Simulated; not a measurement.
# Pd/AlN/Re: the effect of an inserted layer, part 6 of 7

The clean Pd/AlN/Re junction against two with a changed interface. The lower electrode is Pd fcc(111), the upper one Re hcp(0001); the barrier is AlN rock salt(111) (N and N faces). In the first transport cell, after relaxation, the nearest pair of electrode and barrier is Pd–N at 1.93 Å, along the normal, at the lower face and Re–N at 1.86 Å, along the normal, at the upper one. Added layers are forced onto the same net, whatever their own spacing. All share a net of side 2.786 Å, which strains the lower electrode by +0.0 %, the upper one by +0.6 % and the barrier by -3.2 %, against typed lattice constants near PBE's. The first steps treat the bulk electrodes alone.

PBE DFT, plane waves, PAW files (the session's first sound run).

So far, transmission at the Fermi level (a spin, zone mean): step 5 (T(E) of the junction, inserted clean, atomic planes in the barrier 9) 0.00443; step 6 (conductance on a fine mesh, inserted clean, atomic planes in the barrier 9) 0.00694.

## Step 9: Conductance on a fine mesh, 30 atoms

Level of this step: PBE DFT, plane waves, PAW files; ballistic transmission by layer matching between semi-infinite leads.

The conductance of the changed junction, on the mesh and energies of the first conductance run.

input.yaml

```yaml
crystal:
  lattice:
    - [2.786, 0.0, 0.0]
    - [-1.393, 2.4127467749, 0.0]
    - [0.0, 0.0, 69.4337668639]
  atoms:
    - { symbol: Pd, position: [0.66666667, 0.33333333, 0.1008155011] }
    - { symbol: Pd, position: [0.0, 0.0, 0.13366657] }
    - { symbol: Pd, position: [0.33333333, 0.66666667, 0.1665176389] }
    - { symbol: Pd, position: [0.66666667, 0.33333333, 0.1993687078] }
    - { symbol: Pd, position: [0.0, 0.0, 0.2322197767] }
    - { symbol: Pd, position: [0.33333333, 0.66666667, 0.2650708456] }
    - { symbol: Pd, position: [0.66666667, 0.33333333, 0.2979219146] }
    - { symbol: Pd, position: [0.0, 0.0, 0.3315598425] }
    - { symbol: Mn, position: [0.33333333, 0.66666667, 0.3619502172], spin: 3.5 }
    - { symbol: Mn, position: [0.66666667, 0.33333333, 0.389413326], spin: 3.5 }
    - { symbol: "N", position: [0.66666667, 0.33333333, 0.4146222924] }
    - { symbol: Al, position: [0.0, 0.0, 0.4302246037] }
    - { symbol: "N", position: [0.33333333, 0.66666667, 0.4476451915] }
    - { symbol: Al, position: [0.66666667, 0.33333333, 0.4644820459] }
    - { symbol: "N", position: [0.0, 0.0, 0.4815774796] }
    - { symbol: Al, position: [0.33333333, 0.66666667, 0.498530711] }
    - { symbol: "N", position: [0.66666667, 0.33333333, 0.5155370228] }
    - { symbol: Al, position: [0.0, 0.0, 0.5327276187] }
    - { symbol: "N", position: [0.33333333, 0.66666667, 0.5489048952] }
    - { symbol: Re, position: [0.33333333, 0.66666667, 0.5756903415] }
    - { symbol: Re, position: [0.66666667, 0.33333333, 0.6094841309] }
    - { symbol: Re, position: [0.33333333, 0.66666667, 0.6416730607] }
    - { symbol: Re, position: [0.66666667, 0.33333333, 0.6738619905] }
    - { symbol: Re, position: [0.33333333, 0.66666667, 0.7060509202] }
    - { symbol: Re, position: [0.66666667, 0.33333333, 0.73823985] }
    - { symbol: Re, position: [0.33333333, 0.66666667, 0.7704287798] }
    - { symbol: Re, position: [0.66666667, 0.33333333, 0.8026177096] }
    - { symbol: Re, position: [0.33333333, 0.66666667, 0.8348066393] }
    - { symbol: Re, position: [0.66666667, 0.33333333, 0.8669955691] }
    - { symbol: Re, position: [0.33333333, 0.66666667, 0.8991844989] }
magnetization:
  spin_polarized: true
kpoints:
  mp_grid: { grid: [12, 12, 1] }
scf:
  occupations: { method: fermi_dirac, width: 0.1 }
  max_iter: 150
hamiltonian:
  xc: pbe
output:
  transmission:
    kmesh: [36, 36]
    e_range: [-0.26, 0.27]
    de: 0.0375
    leads: [[3, 4], [24, 26]]
```

The run is started by

```
$ dft run input.yaml --threads 4 --pin off --max-ram 10240MiB --backend cpu --events-out ev --progress --plain --runs-dir out
```

Numbers of over 12 decimals in the logs are rounded to 6 here.

Log:

```text
[...]
Crystal: 30 atoms, lattice volume = 466.728 Å³
Basis set: ecut = 420 eV, 9197 PW (Γ)
Bands: 230, of which v1, the nominal top of the filled ones, is band 188 counted from 1 (187 counted from 0)
Symmetry: 6 space group operations
[...]
k-points: 19 of 144 (time reversal used)
[...]
Starting moments: Σ|m| = 7 μB on 2 of 30 sites
[...]
SCF iter   1: F=—  HF=-187294.953196 eV  |F-HF|=—  |Δ(HF+E_count)|=         —  Δρ=1.64e-1 (↑1.60e-1 ↓1.64e-1)  dr2=8.59e4  dr2_m=9.53e0  M=2.500 μB ∫|m|=2.751 μB  β_m=0.30  ethr=3.10e-3  ⟨swp⟩=7.9  Hψ=36897  notcnv=0  defer=7
[...]
SCF iter  28: F=-187205.132395 eV  HF=-187205.132395 eV  |F-HF|=5.68e-8  |Δ(HF+E_count)|=   2.97e-8  Δρ=3.84e-6 (↑3.84e-6 ↓3.41e-6)  dr2=7.01e-8  dr2_m=4.06e-8  M=0.941 μB ∫|m|=6.060 μB  ethr=2.66e-11  ⟨swp⟩=13.8  Hψ=42758  notcnv=0
SCF 1 converged in 28 iterations: F = -187205.132395 eV  dr2 = 7.01e-8
[...]
transmission: 1601 of 16002 steps passed
transmission: 3201 of 16002 steps passed
[...]
transmission: 16002 of 16002 steps passed
SCF converged after 28 iterations
Magnetization: 0.9409 μB (188.4704 up, 187.5296 down)
Absolute magnetization: 6.0615 μB (∫|ρ↑−ρ↓|, with the PAW one-centre terms)
[...]
Per-site moments (μB) at R_I (Å): [(-0.011368, 1.149225), (-0.015051, 1.149225), (-0.015875, 1.149225), (-0.017668, 1.149225), (-0.023439, 1.149225), (-0.031292, 1.149225), (-0.00600022, 1.149225), (0.240748, 1.094476), (3.009259, 1.029054), (-1.813687, 0.722021), (0.034423, 0.722021), (-0.010795, 0.799959), (-0.000628085, 0.820236), (-0.000598454, 0.820236), (-0.000406768, 0.822200), (-0.000141592, 0.822200), (0.000 [...]
Free energy (F): -187205.132395 eV
[...]
Internal energy: -187204.194344 eV  (E = F + TS)
E sigma→0 (E₀):  -187204.663370 eV
Entropy (-TS):   -0.938052 eV (-31.268 meV/atom)
Fermi energy:    15.087660 eV
[...]
--- Band table (eV; the first three rows and the last of 38) ---
  k-point 0 ↑: bands = [... 184 lower, 14.3046, 14.3046, 14.3501, 14.3501, 14.4961, 14.4961, 14.5883, 14.5936, ... 38 higher]
  k-point 1 ↑: bands = [... 184 lower, 14.2539, 14.2729, 14.3068, 14.3202, 14.4098, 14.4435, 14.4723, 14.5776, ... 38 higher]
  k-point 2 ↑: bands = [... 184 lower, 14.3189, 14.3342, 14.3875, 14.4648, 14.5000, 14.5401, 14.6230, 14.6517, ... 38 higher]
  k-point 18 ↓: bands = [... 184 lower, 14.9644, 15.0158, 15.0644, 15.1541, 15.5457, 15.8174, 16.0524, 16.1407, ... 38 higher]
--- Transmission ---
  basis      : 61 plane waves across, 63 finite elements along
  points     : 127, standing for a mesh of 36 x 36
[...]
filled         : 28.1 meV over the level at which it is neutral
    channels       : 1.320216e0 up, 1.287809e0 down
[...]
slowest decay  : 0.1225 /Å at (0.3611, 0.2778)
[...]
filled         : 19.1 meV over the level at which it is neutral
    channels       : 1.296296e0 up, 1.296296e0 down
[...]
slowest decay  : 0.0379 /Å at (0.0556, 0.0000)
  junction   : crystal 0 to crystal 1, 14.29 to 48.60 Å
    transmission   : 3.041973e-3 up, 6.551201e-3 down
[...]
resistance     : 1.5836e-1 Ω µm² beyond half of each lead's own
```

Run time: 21 min. Hardware: 4 threads of Arm Neoverse V1, shared host; peak memory 5.3 GiB.

The run converged, but its result is set aside: the moments ended partly opposed (total +0.9 μB from a start of +7.0), so this is not the parallel state asked for.

## Step 10: Relaxing the interfaces, 18 atoms, inserted 1 monolayer of La at the left face

This step: PBE DFT, plane waves, PAW files.

System of this step: Pd/1 monolayer of La/AlN/Re. The cell holds 18 atoms: 4 Pd, 1 La, 5 N, 4 Al and 4 Re. Its edges and angles: a = 2.786 Å, b = 2.786 Å, c = 47.346 Å, α = 90.0°, β = 90.0°, γ = 120.0°. Vacuum lies along c.

The new interface needs a relaxation of its own, since bond lengths at the faces set the dipole and the overlap. A short slab in vacuum serves: only the barrier and the layers next to it are taken over, and later cells can add or drop layers in the barrier's middle. The dipole correction removes the field that unlike faces would set up across the vacuum.

input.yaml

```yaml
crystal:
  lattice:
    - [2.786, 0.0, 0.0]
    - [-1.393, 2.4127467749, 0.0]
    - [0.0, 0.0, 47.3462789504]
  atoms:
    - { symbol: Pd, position: [0.0, 0.0, 0.168967872] }
    - { symbol: Pd, position: [0.33333333, 0.66666667, 0.2170130515] }
    - { symbol: Pd, position: [0.66666667, 0.33333333, 0.265058231] }
    - { symbol: Pd, position: [0.0, 0.0, 0.3131034105] }
    - { symbol: La, position: [0.33333333, 0.66666667, 0.378995582] }
    - { symbol: "N", position: [0.33333333, 0.66666667, 0.4387679667] }
    - { symbol: Al, position: [0.66666667, 0.33333333, 0.4641380162] }
    - { symbol: "N", position: [0.0, 0.0, 0.4895080657] }
    - { symbol: Al, position: [0.33333333, 0.66666667, 0.5148781152] }
    - { symbol: "N", position: [0.66666667, 0.33333333, 0.5402481647] }
    - { symbol: Al, position: [0.0, 0.0, 0.5656182142] }
    - { symbol: "N", position: [0.33333333, 0.66666667, 0.5909882637] }
    - { symbol: Al, position: [0.66666667, 0.33333333, 0.6163583132] }
    - { symbol: "N", position: [0.0, 0.0, 0.6417283627] }
    - { symbol: Re, position: [0.0, 0.0, 0.6896729963] }
    - { symbol: Re, position: [0.33333333, 0.66666667, 0.7367927069] }
    - { symbol: Re, position: [0.0, 0.0, 0.7839124175] }
    - { symbol: Re, position: [0.33333333, 0.66666667, 0.831032128] }
kpoints:
  mp_grid: { grid: [12, 12, 1] }
scf:
  occupations: { method: fermi_dirac, width: 0.1 }
  max_iter: 150
hamiltonian:
  xc: pbe
efield:
  axis: 3
  dipole_correction: true
relax:
  f_tol: 0.04
  max_steps: 60
output:
  forces: true
```

Log:

```text
[...]
Crystal: 18 atoms, lattice volume = 318.258 Å³
Basis set: ecut = 420 eV, 6267 PW (Γ), exchange–correlation on 40×40×640 points (8 copies of the dense FFT grid, shifted against one another)
Bands: 108, of which v1, the nominal top of the filled ones, is band 90 counted from 1 (89 counted from 0)
Symmetry: 6 space group operations
[...]
- { symbol: N, position: [0.333333, 0.666667, 0.585461] }
    - { symbol: Al, position: [0.666667, 0.333333, 0.610352] }
    - { symbol: N, position: [-1.6975381743740824e-17, -4.3175339858022485e-17, 0.634369] }
[...]
- { symbol: Re, position: [0.333333, 0.666667, 0.723260] }
    - { symbol: Re, position: [-3.491667389504228e-17, -4.317533985802248e-17, 0.770847] }
    - { symbol: Re, position: [0.333333, 0.666667, 0.815716] }
[key lines of the parts left out:]
SCF converged after 4 iterations
Free energy (F): -81687.965894 eV
Fermi energy:    10.304653 eV
Dipole field:    D = 0.006659 V/Å  (p = 0.011712 e·Å, saw-weighted, corrected)
Work function:   Φ+ = 4.8981 eV   Φ− = 5.2134 eV
```

It took 3.6 min on 4 threads; peak memory 1.4 GiB; 14 min of CPU time.

The steps of the relaxation:

```
step  energy less that of the first step (eV)  largest force component (eV/Å)
   1                                   0.0000                          2.5388
   2                                  -0.8745                          2.1751
   3                                  -1.0183                          4.2821
   4                                  -1.4929                          0.5652
   5                                  -1.6409                          0.4479
   6                                  -1.7886                          0.1604
   7                                  -1.9229                          0.2489
   8                                  -2.0088                          0.1807
   9                                  -2.0517                          0.1116
  10                                  -2.0559                          0.1128
  11                                  -2.0570                          0.0159
  12                                  -2.0570                          0.0162
```

The run keeps the 6 symmetry operations that it works with, so distortions that break them were not tested.

The atoms that moved most (Å):

```
atom     dx     dy      dz  length
 Pd4  0.000  0.000   1.091   1.091
 Pd3  0.000  0.000   1.030   1.030
 Pd2  0.000  0.000   1.027   1.027
 Pd1  0.000  0.000   1.021   1.021
Re15  0.000  0.000  -0.764   0.764
Re18  0.000  0.000  -0.725   0.725
Re16  0.000  0.000  -0.641   0.641
Re17  0.000  0.000  -0.619   0.619
```

The largest force component on a free atom ends at 0.016 eV/Å. At one or more of this run's solves the program warned of density in the dipole ramp over its bound, where dipole, forces and levels can be off.

## Step 11: The open system: T(E), inserted 1 monolayer of La at the left face, gap between the electrodes 15.97 Å

This step: PBE DFT, plane waves, PAW files; ballistic transmission by layer matching between semi-infinite leads.

System of this step: Pd/1 monolayer of La/AlN/Re. The cell holds 29 atoms: 8 Pd, 1 La, 5 N, 4 Al and 11 Re. Its edges and angles: a = 2.786 Å, b = 2.786 Å, c = 68.465 Å, α = 90.0°, β = 90.0°, γ = 120.0°. Regions: left electrode, 8 atoms (8 Pd); barrier, 10 atoms (1 La, 5 N and 4 Al); right electrode, 11 atoms (11 Re). Vacuum lies along c.

A wide window again for the changed junction, to set beside the clean one.

input.yaml

```yaml
crystal:
  lattice:
    - [2.786, 0.0, 0.0]
    - [-1.393, 2.4127467749, 0.0]
    - [0.0, 0.0, 68.4648477041]
  atoms:
    - { symbol: Pd, position: [0.66666667, 0.33333333, 0.1022422489] }
    - { symbol: Pd, position: [0.0, 0.0, 0.1355582284] }
    - { symbol: Pd, position: [0.33333333, 0.66666667, 0.1688742078] }
    - { symbol: Pd, position: [0.66666667, 0.33333333, 0.2021901873] }
    - { symbol: Pd, position: [0.0, 0.0, 0.2355061667] }
    - { symbol: Pd, position: [0.33333333, 0.66666667, 0.2688221462] }
    - { symbol: Pd, position: [0.66666667, 0.33333333, 0.3021381257] }
    - { symbol: Pd, position: [0.0, 0.0, 0.3362487275] }
    - { symbol: La, position: [0.33333333, 0.66666667, 0.3748800623] }
    - { symbol: "N", position: [0.33333333, 0.66666667, 0.4063152355] }
    - { symbol: Al, position: [0.66666667, 0.33333333, 0.4216865902] }
    - { symbol: "N", position: [0.0, 0.0, 0.4398176879] }
    - { symbol: Al, position: [0.33333333, 0.66666667, 0.4565931082] }
    - { symbol: "N", position: [0.66666667, 0.33333333, 0.4742159288] }
    - { symbol: Al, position: [0.0, 0.0, 0.4911763302] }
    - { symbol: "N", position: [0.33333333, 0.66666667, 0.508663772] }
    - { symbol: Al, position: [0.66666667, 0.33333333, 0.5258769339] }
    - { symbol: "N", position: [0.0, 0.0, 0.5424857509] }
    - { symbol: Re, position: [0.0, 0.0, 0.5695774784] }
    - { symbol: Re, position: [0.33333333, 0.66666667, 0.6039575239] }
    - { symbol: Re, position: [0.0, 0.0, 0.6366019936] }
    - { symbol: Re, position: [0.33333333, 0.66666667, 0.6692464633] }
    - { symbol: Re, position: [0.0, 0.0, 0.701890933] }
    - { symbol: Re, position: [0.33333333, 0.66666667, 0.7345354027] }
    - { symbol: Re, position: [0.0, 0.0, 0.7671798723] }
    - { symbol: Re, position: [0.33333333, 0.66666667, 0.799824342] }
    - { symbol: Re, position: [0.0, 0.0, 0.8324688117] }
    - { symbol: Re, position: [0.33333333, 0.66666667, 0.8651132814] }
    - { symbol: Re, position: [0.0, 0.0, 0.8977577511] }
kpoints:
  mp_grid: { grid: [12, 12, 1] }
scf:
  occupations: { method: fermi_dirac, width: 0.1 }
  max_iter: 150
hamiltonian:
  xc: pbe
output:
  transmission:
    kmesh: [18, 18]
    e_range: [-2.5, 2.5]
    de: 0.1
    leads: [[3, 4], [23, 25]]
  dos: { projected: true, e_range: [-6, 5], de: 0.05 }
  write_potential: true
  write_density: true
  volumetric_format: npy
```

Log:

```text
La: projections on atomic orbitals take those of the free atom [Kr 4d10] 4f0 5s2 5p6 5d1 6s2, of charge +0.00 (hamiltonian.pseudopotentials.projection_atoms); the dataset's partial waves leave at most 1.9e-5 of an orbital's norm unspanned inside its sphere
[...]
Crystal: 29 atoms, lattice volume = 460.215 Å³
Basis set: ecut = 420 eV, 9097 PW (Γ)
[...]
--- Transmission ---
  basis      : 61 plane waves across, 66 finite elements along
  points     : 37, standing for a mesh of 18 x 18
[...]
channels       : 1.373457e0 a spin
[...]
slowest decay  : 0.1892 /Å at (0.3333, 0.3333)
[...]
channels       : 1.296296e0 a spin
[...]
slowest decay  : 0.0369 /Å at (0.0556, 0.0000)
  junction   : crystal 0 to crystal 1, 14.29 to 47.64 Å
    transmission   : 2.368923e-3 a spin
[...]
[key lines of the parts left out:]
SCF converged after 18 iterations
Free energy (F): -185656.123641 eV
Fermi energy:    15.248413 eV
```

Wall time 4 min (4 threads); peak memory 3.5 GiB.

At the Fermi level the transmission is 0.0024, as a zone mean for one spin on this coarse mesh. In the worse lead the potential repeats within 25.1 meV, which the program flags as too much for a lead, so G carries that doubt.

## Step 12: Conductance on a fine mesh, inserted 1 monolayer of La at the left face, gap between the electrodes 15.97 Å

The conductance of the changed junction, on the mesh and energies of the first conductance run.

Changes to input.yaml since step 11:

```diff
@@ -44,9 +44,5 @@
   transmission:
-    kmesh: [18, 18]
-    e_range: [-2.5, 2.5]
-    de: 0.1
+    kmesh: [36, 36]
+    e_range: [-0.26, 0.27]
+    de: 0.0375
     leads: [[3, 4], [23, 25]]
-  dos: { projected: true, e_range: [-6, 5], de: 0.05 }
-  write_potential: true
-  write_density: true
-  volumetric_format: npy
```

Log:

```text
[...]
Crystal: 29 atoms, lattice volume = 460.215 Å³
Basis set: ecut = 420 eV, 9097 PW (Γ)
Bands: 215, of which v1, the nominal top of the filled ones, is band 179 counted from 1 (178 counted from 0)
Symmetry: 6 space group operations
[...]
k-points: 19 of 144 (time reversal used)
[...]
channels       : 1.320216e0 a spin
[...]
slowest decay  : 0.1308 /Å at (0.3611, 0.2778)
[...]
filled         : 19.1 meV over the level at which it is neutral
    channels       : 1.296296e0 a spin
[...]
slowest decay  : 0.0380 /Å at (0.0556, 0.0000)
  junction   : crystal 0 to crystal 1, 14.29 to 47.64 Å
    transmission   : 4.843093e-3 a spin
[...]
resistance     : 2.2843e-1 Ω µm² beyond half of each lead's own
[key lines of the parts left out:]
SCF converged after 18 iterations
Free energy (F): -185656.123641 eV
Fermi energy:    15.248413 eV
```

It took 7 min on 4 threads; peak memory 3 GiB; 20 min of CPU time.

One spin. Table of transmission, zone mean by energy, zero at the Fermi level:

```
energy (eV)  transmission, zone mean
     -0.260                   0.0151
     -0.223                   0.0189
     -0.185                   0.0180
     -0.147                   0.0107
     -0.110                  0.00717
     -0.072                  0.00562
     -0.035                  0.00428
      0.003                  0.00484
      0.040                  0.00460
      0.077                  0.00216
      0.115                  0.00184
      0.152                  0.00169
      0.190                  0.00223
      0.228                  0.00315
      0.265                  0.00186
```

G = 4.4e12 S/m² (1/G = 0.229 Ω µm²), 0.42 times the clean junction, a change inside the error estimates. The largest error estimate is 275 %, from the leads' potential steps. In the worse lead the potential repeats within 25.1 meV, which the program flags as too much for a lead, so G carries that doubt.

[end of part 6 of 7]

[Logs are printed without paths, hosts, clocks, repeated set-up lines and the standing remarks that a program may print on its own settings, such as how far it seeks lower states.]

[Hosts, paths, dates, database ids (printed as entryN), source tags and the programs' standing remarks are cut or masked in the printed files.]
